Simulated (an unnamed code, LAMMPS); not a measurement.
# Amorphous Hg30S30 (60 atoms): a short ab initio trajectory, part 2 of 3

Aim: follow amorphous Hg30S30 (60 atoms) for a short time with forces from DFT, then look at structure and electrons in the last frame.

unnamed code; Kohn-Sham DFT, PBE, PAW (set soft_2, large core), plane waves.

The cell: 30 Hg and 30 S. The quench rate of 5 K/ps is orders of magnitude faster than experiment. The network of bonds at the start is that of the classical potential that made the cell. The Brillouin zone is sampled at Γ only, in a cell whose shortest periodic width is 12 Å. The levels lack spin–orbit coupling.

So far. Step 3 (Single point at the start): The r.m.s. force component of 0.36 eV/Å sets the starting point.

### 4. Dynamics started at 300 K

A Nosé–Hoover thermostat steers the temperature while disturbing the dynamics little. The time step is 2.0 fs.

File input.yaml:

```yaml
crystal:
  lattice:
    - [11.6394, 0.0, 0.0]
    - [0.0, 11.6394, 0.0]
    - [0.0, 0.0, 11.6394]
  atoms:
    [... the 60 atom lines of step 3 ...]
kpoints:
  mp_grid: { grid: [1, 1, 1] }
hamiltonian:
  xc: pbe
  pseudopotentials: { kind: paw, core: large }
scf:
  occupations: { method: gaussian, width: 0.025 }
output:
  forces: true
md:
  timestep: 2.0
  n_steps: 142
  ensemble: nvt_nose_hoover
  temperature: 300
  initial_velocities: maxwell_boltzmann
  seed: 1364
```

The run is started by

```console
$ dft run input.yaml --threads 4 --pin off --max-ram 8192MiB --backend cpu --events-out ev --progress --plain --runs-dir out
```

Numbers of over 12 decimals in the logs are rounded to 6 here.

Output:

```text
Warning: md: disabling space-group detection — thermal motion breaks the input geometry's symmetry, so no spatial operation reduces the k-mesh or symmetrises the density; time reversal is kept, so that k and −k are solved as one point where they differ and the mesh holds both, and exact exchange and, on two spinor components, a DFT+U term hold to it where the run has them: [...]
[...]
Crystal: 60 atoms, lattice volume = 1576.855 Å³
Basis set: ecut = 420 eV, 31031 PW (Γ), exchange–correlation on 160×160×160 points (8 copies of the dense FFT grid, shifted against one another)
Bands: 330, of which v1, the nominal top of the filled ones, is band 270 counted from 1 (269 counted from 0)
Symmetry: 1 space group operations
k-points: 1
[...]
SCF iter   1: F=—  HF=-357320.181651 eV  |F-HF|=—  |Δ(HF+E_count)|=         —  Δρ=2.38e-2  dr2=2.12e1  ethr=3.10e-3  ⟨swp⟩=7.0  Hψ=1394  notcnv=0  defer=12
[...]
SCF iter  16: F=-357316.896109 eV  HF=-357316.896109 eV  |F-HF|=4.66e-8  |Δ(HF+E_count)|=   2.28e-8  Δρ=1.19e-6  dr2=5.71e-8  ethr=1.11e-11  ⟨swp⟩=3.0  Hψ=875  notcnv=0
SCF 1 converged in 16 iterations: F = -357316.896109 eV  dr2 = 5.71e-8
[...]
md step     0: t =     0.00 fs  T =   300.0 K  F+E_penalty+E_count = -357316.89610909 eV  E_kin = 2.287902 eV  conserved = -357314.60820711 eV  (16 SCF iters)
[... from here on, the SCF cycles and remarks between the steps are left out ...]
md step     1: t =     2.00 fs  T =   298.1 K  F+E_penalty+E_count = -357316.88160525 eV  E_kin = 2.273443 eV  conserved = -357314.60816412 eV  (11 SCF iters)
md step     2: t =     4.00 fs  T =   297.3 K  F+E_penalty+E_count = -357316.87527130 eV  E_kin = 2.267175 eV  conserved = -357314.60810985 eV  (11 SCF iters)
md step     3: t =     6.00 fs  T =   297.7 K  F+E_penalty+E_count = -357316.87799103 eV  E_kin = 2.269987 eV  conserved = -357314.60804553 eV  (10 SCF iters)
md step     4: t =     8.00 fs  T =   299.3 K  F+E_penalty+E_count = -357316.89082895 eV  E_kin = 2.282939 eV  conserved = -357314.60797247 eV  (10 SCF iters)
md step     5: t =    10.00 fs  T =   302.5 K  F+E_penalty+E_count = -357316.91501185 eV  E_kin = 2.307246 eV  conserved = -357314.60789207 eV  (4 SCF iters)
md step     6: t =    12.00 fs  T =   307.4 K  F+E_penalty+E_count = -357316.95191071 eV  E_kin = 2.344260 eV  conserved = -357314.60780530 eV  (5 SCF iters)
md step     7: t =    14.00 fs  T =   314.1 K  F+E_penalty+E_count = -357317.00302543 eV  E_kin = 2.395447 eV  conserved = -357314.60771281 eV  (4 SCF iters)
md step     8: t =    16.00 fs  T =   322.9 K  F+E_penalty+E_count = -357317.06997122 eV  E_kin = 2.462375 eV  conserved = -357314.60761706 eV  (4 SCF iters)
md step     9: t =    18.00 fs  T =   333.9 K  F+E_penalty+E_count = -357317.15445913 eV  E_kin = 2.546684 eV  conserved = -357314.60752272 eV  (4 SCF iters)
md step    10: t =    20.00 fs  T =   347.5 K  F+E_penalty+E_count = -357317.25825517 eV  E_kin = 2.650046 eV  conserved = -357314.60743387 eV  (11 SCF iters)
md step    11: t =    22.00 fs  T =   363.7 K  F+E_penalty+E_count = -357317.38309113 eV  E_kin = 2.774059 eV  conserved = -357314.60736173 eV  (6 SCF iters)
md step    12: t =    24.00 fs  T =   382.9 K  F+E_penalty+E_count = -357317.53048455 eV  E_kin = 2.920052 eV  conserved = -357314.60733021 eV  (6 SCF iters)
md step    13: t =    26.00 fs  T =   405.0 K  F+E_penalty+E_count = -357317.70142739 eV  E_kin = 3.088759 eV  conserved = -357314.60737585 eV  (5 SCF iters)
md step    14: t =    28.00 fs  T =   430.1 K  F+E_penalty+E_count = -357317.89589038 eV  E_kin = 3.279813 eV  conserved = -357314.60755226 eV  (6 SCF iters)
md step    15: t =    30.00 fs  T =   457.8 K  F+E_penalty+E_count = -357318.11209485 eV  E_kin = 3.491000 eV  conserved = -357314.60793166 eV  (6 SCF iters)
md step    16: t =    32.00 fs  T =   487.4 K  F+E_penalty+E_count = -357318.34549840 eV  E_kin = 3.717226 eV  conserved = -357314.60861475 eV  (7 SCF iters)
md step    17: t =    34.00 fs  T =   517.8 K  F+E_penalty+E_count = -357318.58740029 eV  E_kin = 3.949112 eV  conserved = -357314.60975565 eV  (6 SCF iters)
md step    18: t =    36.00 fs  T =   546.9 K  F+E_penalty+E_count = -357318.82294844 eV  E_kin = 4.171016 eV  conserved = -357314.61157293 eV  (6 SCF iters)
md step    19: t =    38.00 fs  T =   571.5 K  F+E_penalty+E_count = -357319.02853260 eV  E_kin = 4.358560 eV  conserved = -357314.61429848 eV  (7 SCF iters)
md step    20: t =    40.00 fs  T =   587.0 K  F+E_penalty+E_count = -357319.16957601 eV  E_kin = 4.476776 eV  conserved = -357314.61797048 eV  (13 SCF iters)
md step    21: t =    42.00 fs  T =   587.8 K  F+E_penalty+E_count = -357319.20213499 eV  E_kin = 4.482464 eV  conserved = -357314.62189483 eV  (7 SCF iters)
md step    22: t =    44.00 fs  T =   568.9 K  F+E_penalty+E_count = -357319.08613557 eV  E_kin = 4.338494 eV  conserved = -357314.62380182 eV  (7 SCF iters)
md step    23: t =    46.00 fs  T =   530.9 K  F+E_penalty+E_count = -357318.82050141 eV  E_kin = 4.048920 eV  conserved = -357314.61988247 eV  (8 SCF iters)
[...]
md step   135: t =   270.00 fs  T =   441.5 K  F+E_penalty+E_count = -357322.68304376 eV  E_kin = 3.367385 eV  conserved = -357314.61446653 eV  (3 SCF iters)
md step   136: t =   272.00 fs  T =   435.5 K  F+E_penalty+E_count = -357322.68063177 eV  E_kin = 3.321523 eV  conserved = -357314.61459076 eV  (3 SCF iters)
md step   137: t =   274.00 fs  T =   431.4 K  F+E_penalty+E_count = -357322.69166020 eV  E_kin = 3.290059 eV  conserved = -357314.61476943 eV  (3 SCF iters)
md step   138: t =   276.00 fs  T =   428.8 K  F+E_penalty+E_count = -357322.71374258 eV  E_kin = 3.270444 eV  conserved = -357314.61497994 eV  (3 SCF iters)
md step   139: t =   278.00 fs  T =   427.4 K  F+E_penalty+E_count = -357322.74404708 eV  E_kin = 3.259705 eV  conserved = -357314.61520165 eV  (3 SCF iters)
md step   140: t =   280.00 fs  T =   426.8 K  F+E_penalty+E_count = -357322.77962652 eV  E_kin = 3.254782 eV  conserved = -357314.61541777 eV  (8 SCF iters)
md step   141: t =   282.00 fs  T =   426.5 K  F+E_penalty+E_count = -357322.81769214 eV  E_kin = 3.252800 eV  conserved = -357314.61561522 eV  (4 SCF iters)
md step   142: t =   284.00 fs  T =   426.3 K  F+E_penalty+E_count = -357322.85583171 eV  E_kin = 3.251294 eV  conserved = -357314.61578269 eV  (8 SCF iters)
SCF converged after 8 iterations
Free energy (F): -357322.855832 eV
[...]
Internal energy: -357322.855832 eV  (E = F + TS)
E sigma→0 (E₀):  -357322.855832 eV
Fermi energy:    6.621444 eV
[...]
--- Forces (eV/Å), atoms counted from 1 ---
  atom   1  Hg     0.01158936     0.97635095     0.42652749
  atom   2  Hg     0.16455812    -0.24697069     0.15256822
  atom   3  Hg     0.21776565     0.42364114    -0.25774034
  atom   4  Hg     0.20564906    -0.32531014     0.01163460
  atom   5  Hg    -0.18448445     0.09186500    -0.23256679
  atom   6  Hg     0.46878401    -0.28140190    -0.24948424
  atom   7  Hg     0.17277746     0.28102352    -0.25050822
  atom   8  Hg     0.62136493    -0.24650100    -0.98340131
  atom   9  Hg     0.24839574     0.26777637    -0.14624538
  atom  10  Hg    -0.01695083    -0.47298550    -0.24398164
  atom  11  Hg     0.75956132     0.41519341     0.08466087
  atom  12  Hg     0.15554618     0.21375955     0.60361995
  atom  13  Hg    -1.13491332    -0.28735089     1.40137801
  atom  14  Hg    -0.29096815     0.25108435    -0.06355260
[...]
atom  59  S     -0.68650727     0.02592309     1.85708189
  atom  60  S     -0.95718203    -0.35089180    -0.04818947
  max |Σ_I F_I| component: 4.74e-5 eV/Å
--- MD trajectory: 142 steps, t = 0.0 → 284.0 fs ---
  final state: T = 426.3 K   F+E_penalty+E_count = -357322.85583171 eV   E_kin = 3.251294 eV
  conserved energy: peak-to-peak 2.793e-2 eV (4.654e-4 eV/atom) over 284.0 fs
```

It took 22 min on 4 threads of Arm Neoverse V1, shared host; peak memory 1.8 GiB.

The program notes that it switched symmetry off.

The trajectory, sampled:

| time (fs) | T (K) | potential (meV/atom) | conserved (meV/atom) |
| --- | --- | --- | --- |
| 0.0 | 300 | 0.0 | 0.00 |
| 18.0 | 334 | -4.3 | 0.01 |
| 38.0 | 572 | -35.5 | -0.10 |
| 56.0 | 577 | -40.5 | -0.20 |
| 76.0 | 539 | -45.3 | -0.05 |
| 94.0 | 385 | -31.3 | -0.04 |
| 114.0 | 509 | -50.7 | -0.06 |
| 132.0 | 569 | -64.3 | -0.21 |
| 152.0 | 490 | -60.6 | -0.17 |
| 170.0 | 446 | -60.9 | -0.07 |
| 190.0 | 450 | -67.9 | -0.10 |
| 208.0 | 451 | -73.5 | -0.08 |
| 228.0 | 484 | -85.0 | -0.17 |
| 246.0 | 553 | -100.4 | -0.20 |
| 266.0 | 460 | -97.3 | -0.10 |
| 284.0 | 426 | -99.3 | -0.13 |

Mean square displacement from the first frame to the last: Hg 0.20 Å², S 0.49 Å².

Table of mean square displacement by time lag:

| time lag (fs) | Hg (Å²) | S (Å²) |
| --- | --- | --- |
| 2.0 | 1.9e-5 | 1.8e-4 |
| 6.0 | 1.7e-4 | 0.00161 |
| 12.0 | 6.8e-4 | 0.00633 |
| 18.0 | 0.00152 | 0.0138 |
| 24.0 | 0.00269 | 0.0234 |
| 30.0 | 0.00418 | 0.0346 |
| 36.0 | 0.00598 | 0.0465 |
| 42.0 | 0.00807 | 0.0584 |
| 48.0 | 0.0104 | 0.0697 |
| 54.0 | 0.0131 | 0.0800 |
| 60.0 | 0.0160 | 0.0892 |
| 66.0 | 0.0191 | 0.0972 |
| 72.0 | 0.0225 | 0.104 |
| 76.0 | 0.0249 | 0.108 |
| 82.0 | 0.0286 | 0.113 |
| 88.0 | 0.0326 | 0.117 |
| 94.0 | 0.0367 | 0.120 |
| 100.0 | 0.0411 | 0.124 |
| 106.0 | 0.0457 | 0.127 |
| 112.0 | 0.0504 | 0.131 |
| 118.0 | 0.0554 | 0.136 |
| 124.0 | 0.0605 | 0.141 |
| 130.0 | 0.0657 | 0.146 |
| 136.0 | 0.0712 | 0.151 |
| 142.0 | 0.0767 | 0.156 |

Over the second half of 284 fs the temperature averages 467 K with swings of 37 K r.m.s. The conserved energy stays within 0.47 meV/atom, peak to peak. From first frame to last S has the largest mean square displacement, 0.49 Å² at the end; the farthest move is 2.08 Å. The mean temperature of 467 K lies well off the 300 K of the input, so the thermostat hasn't yet brought the run to equilibrium. The count of bonds goes from 110 in the first frame to 106 in the last, by one set of cutoffs: 12 pairs passed out of them and 8 came within. The run spans 0.28 ps, too short for its means to be equilibrium values.

### 5. Distances and neighbours late in the run

The g(r) is a mean over the second half; what follows it is taken at the last frame.

Bonds before and after, by the cutoffs listed below:

| pair | bonds before | bonds after | mean before (Å) | mean after (Å) | spread before (Å) | spread after (Å) |
| --- | --- | --- | --- | --- | --- | --- |
| Hg-S | 110 | 105 | 2.654 | 2.617 | 0.140 | 0.187 |

Density 7.35 g/cm³, 26.28 Å³ an atom.

Mean of 13 frames. Pair distribution functions g(r), in bins of 0.1 Å:

| r (Å) | total | Hg-Hg | Hg-S | S-S |
| --- | --- | --- | --- | --- |
| 1.85 | 0.02 | 0.00 | 0.00 | 0.06 |
| 1.95 | 0.04 | 0.00 | 0.00 | 0.17 |
| 2.05 | 0.03 | 0.00 | 0.00 | 0.10 |
| 2.15 | 0.04 | 0.00 | 0.00 | 0.14 |
| 2.25 | 0.12 | 0.00 | 0.19 | 0.09 |
| 2.35 | 0.86 | 0.00 | 1.62 | 0.20 |
| 2.45 | 2.54 | 0.00 | 5.00 | 0.14 |
| 2.55 | 3.03 | 0.10 | 5.96 | 0.10 |
| 2.65 | 2.04 | 0.15 | 3.97 | 0.06 |
| 2.75 | 1.16 | 0.11 | 2.26 | 0.00 |
| 2.85 | 0.55 | 0.03 | 1.05 | 0.08 |
| 2.95 | 0.33 | 0.00 | 0.54 | 0.22 |
| 3.05 | 0.38 | 0.09 | 0.57 | 0.30 |
| 3.15 | 0.47 | 0.41 | 0.42 | 0.61 |
| 3.25 | 0.45 | 0.61 | 0.38 | 0.43 |
| 3.35 | 0.58 | 0.78 | 0.44 | 0.66 |
| 3.45 | 0.73 | 1.06 | 0.33 | 1.21 |
| 3.55 | 0.70 | 1.11 | 0.42 | 0.87 |
| 3.65 | 0.81 | 1.59 | 0.35 | 0.97 |
| 3.75 | 1.02 | 2.09 | 0.28 | 1.42 |
| 3.85 | 1.03 | 1.87 | 0.46 | 1.33 |
| 3.95 | 1.33 | 1.79 | 0.82 | 1.87 |
| 4.05 | 1.48 | 2.19 | 0.79 | 2.16 |
| 4.15 | 1.68 | 3.02 | 0.93 | 1.85 |
| 4.25 | 1.56 | 2.27 | 0.98 | 2.03 |
| 4.35 | 1.52 | 1.37 | 1.34 | 2.04 |
| 4.45 | 1.53 | 1.38 | 1.13 | 2.46 |
| 4.55 | 1.37 | 1.48 | 1.15 | 1.70 |
| 4.65 | 1.17 | 1.16 | 1.18 | 1.15 |
| 4.75 | 0.95 | 0.69 | 0.96 | 1.19 |
| 4.85 | 0.83 | 0.65 | 0.90 | 0.88 |
| 4.95 | 0.90 | 0.73 | 1.02 | 0.84 |
| 5.05 | 0.72 | 0.47 | 0.90 | 0.62 |
| 5.15 | 0.71 | 0.49 | 0.89 | 0.55 |
| 5.25 | 0.96 | 0.98 | 1.16 | 0.57 |
| 5.35 | 0.95 | 0.67 | 1.14 | 0.85 |
| 5.45 | 0.81 | 0.60 | 0.96 | 0.69 |
| 5.55 | 0.82 | 0.53 | 1.10 | 0.55 |
| 5.65 | 0.82 | 0.67 | 1.01 | 0.56 |
| 5.75 | 0.90 | 0.64 | 1.16 | 0.64 |

Bonds by pair of elements; cutoffs follow the first minimum of g(r), held within bounds set by covalent radii, and pairs that aren't listed don't count as bonded:

| pair A-B | cutoff (Å) | bonds | mean length (Å) | spread (Å) | shortest (Å) | B about A | A about B |
| --- | --- | --- | --- | --- | --- | --- | --- |
| Hg-S | 3.15 | 105 | 2.62 | 0.187 | 2.32 | 3.5 | 3.5 |
| S-S | 2.37 | 1 | 2.11 | 0 | 2.11 | 0.067 | 0.067 |

How many atoms have how many bonded neighbours:

| element | mean | 1 | 2 | 3 | 4 | 5 |
| --- | --- | --- | --- | --- | --- | --- |
| Hg | 3.5 | 1 | 2 | 10 | 15 | 2 |
| S | 3.57 | 0 | 2 | 10 | 17 | 1 |

Bond angles, per cent of each kind in bins of 5°:

| angle (°) | S-Hg-S | Hg-S-Hg |
| --- | --- | --- |
| 65–70 | 0.7 | 0.0 |
| 70–75 | 2.1 | 1.4 |
| 75–80 | 2.8 | 1.4 |
| 80–85 | 4.9 | 5.0 |
| 85–90 | 7.0 | 10.1 |
| 90–95 | 10.6 | 7.2 |
| 95–100 | 6.3 | 10.1 |
| 100–105 | 6.3 | 12.2 |
| 105–110 | 13.4 | 14.4 |
| 110–115 | 7.0 | 9.3 |
| 115–120 | 7.0 | 7.9 |
| 120–125 | 12.7 | 7.2 |
| 125–130 | 4.2 | 5.0 |
| 130–135 | 2.8 | 2.9 |
| 135–140 | 0.7 | 0.7 |
| 140–145 | 4.2 | 0.7 |
| 145–150 | 2.1 | 1.4 |
| 150–155 | 2.1 | 0.7 |
| 155–160 | 0.0 | 0.7 |
| 160–165 | 1.4 | 1.4 |
| 165–170 | 0.7 | 0.0 |
| 170–175 | 0.7 | 0.0 |

Bond angles (no mean is given where the spread exceeds 20°):

| angle | count | mean (°) | spread (°) |
| --- | --- | --- | --- |
| S-Hg-S | 142 | - | - |
| Hg-S-Hg | 139 | 107 | 17.7 |
| Hg-S-S | 5 | 122 | 11 |

Bond length by coordination (bonds to H left out):

| element | coordination | atoms | mean bond length (Å) |
| --- | --- | --- | --- |
| Hg | 1 | 1 | 2.41 |
| Hg | 2 | 2 | 2.50 |
| Hg | 3 | 10 | 2.56 |
| Hg | 4 | 15 | 2.62 |
| Hg | 5 | 2 | 2.79 |
| S | 2 | 2 | 2.70 |
| S | 3 | 10 | 2.50 |
| S | 4 | 17 | 2.64 |
| S | 5 | 1 | 2.73 |

Rings of the network by King's shortest-path rule, up to 12 atoms, one path for each pair of neighbours; H, halogens, alkali and alkaline-earth atoms are left out, and the last column divides by all other atoms, bonded or not:

| ring size (atoms) | rings | per network atom |
| --- | --- | --- |
| 4 | 7 | 0.117 |
| 5 | 1 | 0.017 |
| 6 | 41 | 0.683 |
| 7 | 3 | 0.05 |
| 8 | 33 | 0.55 |
| 10 | 8 | 0.133 |

By these cutoffs 50 % of Hg atoms have 4 and 57 % of S atoms have 4 bonded neighbours. Rings of 6 atoms are the most common (44 % of those counted); sizes run from 4 to 10.

(Continued in part 3 of 3.)

[Logs are printed without paths, hosts, clocks, repeated set-up lines and the standing remarks that a program may print on its own settings, such as how far it seeks lower states.]

[Hosts, paths, dates, database ids (printed as entryN), source tags and the programs' standing remarks are cut or masked in the printed files.]
